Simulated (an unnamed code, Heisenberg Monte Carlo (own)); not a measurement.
## Two sublattices by hand: the ordering temperature of 1 ML Cr on W(001), 1 substrate layers, relaxed

1 ML Cr on W(001), 1 substrate layers, relaxed holds two kinds of magnetic site. Work out the mean-field ordering temperature by hand from the computed couplings, and check the program's value.

Program: the unnamed code. Level of theory: PBE; plane-wave spin-polarised DFT, collinear, PAW, exchange couplings from one run's states; PAW set soft_1. Results are calculated unless marked as measured.

In doubt: couplings from runs with rigid moments are approximate, which bears on exchange couplings and what follows from them.

**1. The structure**

The cell holds 2 atoms: 1 W and 1 Cr. Cell: a = 3.165 Å, b = 3.165 Å, c = 15.420 Å, α = 90.0°, β = 90.0°, γ = 90.0°. Relaxed from a cell built as: pseudomorphic film on a typed substrate lattice, hard-sphere layer spacings, unrelaxed, 14 A of vacuum. Vacuum lies along c.

**2. The couplings**

The input, input.yaml:

```yaml
crystal:
  lattice:
    - [3.16469, 0.0, 0.0]
    - [0.0, 3.16469, 0.0]
    - [0.0, 0.0, 15.420116]
  atoms:
    - { symbol: W, position: [0.0, 0.0, 0.46684643], spin: -0.6 }
    - { symbol: Cr, position: [0.5, 0.5, 0.53315357], spin: 1.2 }
magnetization:
  spin_polarized: true
kpoints:
  mp_grid: { grid: [12, 12, 1] }
  band_path:
    path: [[0.0, 0.0, 0.0], [0.0, 0.5, 0.0], [0.5, 0.5, 0.0], [0.0, 0.0, 0.0]]
    npoints: 11
hamiltonian:
  xc: pbe
  pseudopotentials: { kind: paw, paw: { folder: soft_1 } }
scf:
  occupations: { method: fermi_dirac, width: 0.1 }
  lower_state_search: "off"
output:
  write_bands: true
  eigenstates:
    nscf_kmesh: { grid: [20, 20, 1] }
    top_band: c28
    exchange_couplings: { magnetic: [{ species: W }, { species: Cr }], moments: constrained }
checkpoint:
  read: ground.run
```

Command:

```console
> dft run input.yaml --threads 4 --pin off --max-ram 8192MiB --backend cpu --events-out ev --progress --plain --runs-dir out
```

Numbers of over 12 decimals in the logs are rounded to 6 here.

The program printed:

```text
[...]
k-point 0 ↑: bands = [... 10 lower, -1.7633, -0.9090, 0.0960, 0.1727, 0.1727, 0.7860, 2.0674, 2.0688, ... 1 higher]
  k-point 1 ↑: bands = [... 10 lower, -1.7972, -0.9998, -0.1292, 0.1538, 0.4689, 0.7438, 1.8243, 2.1593, ... 1 higher]
  k-point 2 ↑: bands = [... 10 lower, -1.8126, -1.1897, -0.4543, 0.0307, 0.7034, 0.9175, 1.9087, 2.4118, ... 1 higher]
  k-point 27 ↓: bands = [... 10 lower, -0.7430, -0.7430, 0.5730, 0.5730, 1.6446, 1.7082, 2.2416, 3.7002, ... 1 higher]
[key lines of the parts left out:]
SCF converged after 3 iterations
Magnetization: 0.3460 μB (14.1730 up, 13.8270 down)
Free energy (F): -13759.755890 eV
Fermi energy:    0.637108 eV
```

It took 3 min on 4 threads of Arm Neoverse V2, shared host; peak memory 1.6 GiB.

This run about the ferrimagnetic state, at constrained moments, gave the couplings below, with E = −Σ J_ij e_i·e_j over ordered pairs of unit vectors. The magnetic atoms fall into two kinds: W(A) (W1) and Cr(B) (Cr2). For one atom of each kind the table lists the shells whose term z × |J| reaches 10 % of the larger total from either end (a cut chosen so that the result stays within 4 % of the full sum); s is +1 for parallel and −1 for opposed moments in this state.

| from | to | distance (Å) | z | s | J (meV) | z s J (meV) |
| --- | --- | --- | --- | --- | --- | --- |
| W(A) | W(A) | 3.16 | 4 | +1 | -7.82 | -31.3 |
| W(A) | Cr(B) | 2.46 | 4 | -1 | -38.7 | 155 |
| W(A) | Cr(B) | 5.11 | 8 | -1 | -2.25 | 18 |
| Cr(B) | W(A) | 2.46 | 4 | -1 | -38.7 | 155 |
| Cr(B) | W(A) | 5.11 | 8 | -1 | -2.25 | 18 |
| Cr(B) | Cr(B) | 3.16 | 4 | +1 | -11.8 | -47.2 |
| Cr(B) | Cr(B) | 4.48 | 4 | +1 | 4.72 | 18.9 |

**3. The molecular fields**

Let m_A and m_B be the thermal means along each atom's own direction. Each pair counts twice, so an atom of kind a feels h_a = 2 Σ_b M_ab m_b, with M_ab the sum of z s J from a to the atoms of kind b. For classical unit spins m_a ≈ h_a/(3 k_BT) near the transition, so order sets in where k_BT = (2/3) λ, with λ the largest eigenvalue of M.

| M (meV) | to W(A) | to Cr(B) |
| --- | --- | --- |
| from W(A) | -31.28 | 172.8 |
| from Cr(B) | 172.8 | -28.32 |

λ = (M_AA + M_BB)/2 + √[((M_AA − M_BB)/2)² + M_AB M_BA] = -29.80 + √[(-1.480)² + 29860] = 143 meV, so T = 2 × 143.0 / (3 × 0.08617) = 1106 K. The program, with all shells, gives 1116 K.

**4. Results**

```yaml
largest_eigenvalue_of_m: 143 meV
mean_field_temperature_by_hand: 1106 K
mean_field_temperature_of_the_program: 1116 K
```

**Reading.** The 2 × 2 matrix gives a mean-field temperature of 1106 K, 0.84 % from the program's value. The eigenvector has m_B/m_A = 1.0: just below the transition both kinds order alike.

**Limits.** On simple test lattices, Monte Carlo cells of this size put the heat-capacity peak about 5 % under the transition. Isotropic couplings in fewer than three dimensions give no order above 0 K, so the mean-field number is a scale of the couplings and no transition. In sibling runs with other settings (the kind of rotation and the functional; 5 of 5 at rigid moments) the mean-field temperature, where this order stays the lowest by its couplings, runs from 97.4 to 2826 K. This exercise is set only for crystals whose listed pairs give the program's mean-field value within 4 %, so that agreement is no test of the method. Temperatures are for classical spins of fixed length. Moments collapsed or turned in other starts, so a Heisenberg model is a rough guide here. The self-consistent state leaves out spin–orbit coupling, though moments sit on 4d or 5d atoms. The program's own search for lower states was off in the run that this rests on.

[Logs and program files are shortened in this print: banners, set-up blocks, solver, clock and traceback lines can be left out without a mark of their own.]

[Logs are printed without paths, hosts, clocks, repeated set-up lines and the standing remarks that a program may print on its own settings, such as how far it seeks lower states.]

[Hosts, paths, dates, database ids (printed as entryN), source tags and the programs' standing remarks are cut or masked in the printed files.]

[Where a cell is said to come from a database of computed structures, the database is the Materials Project.]
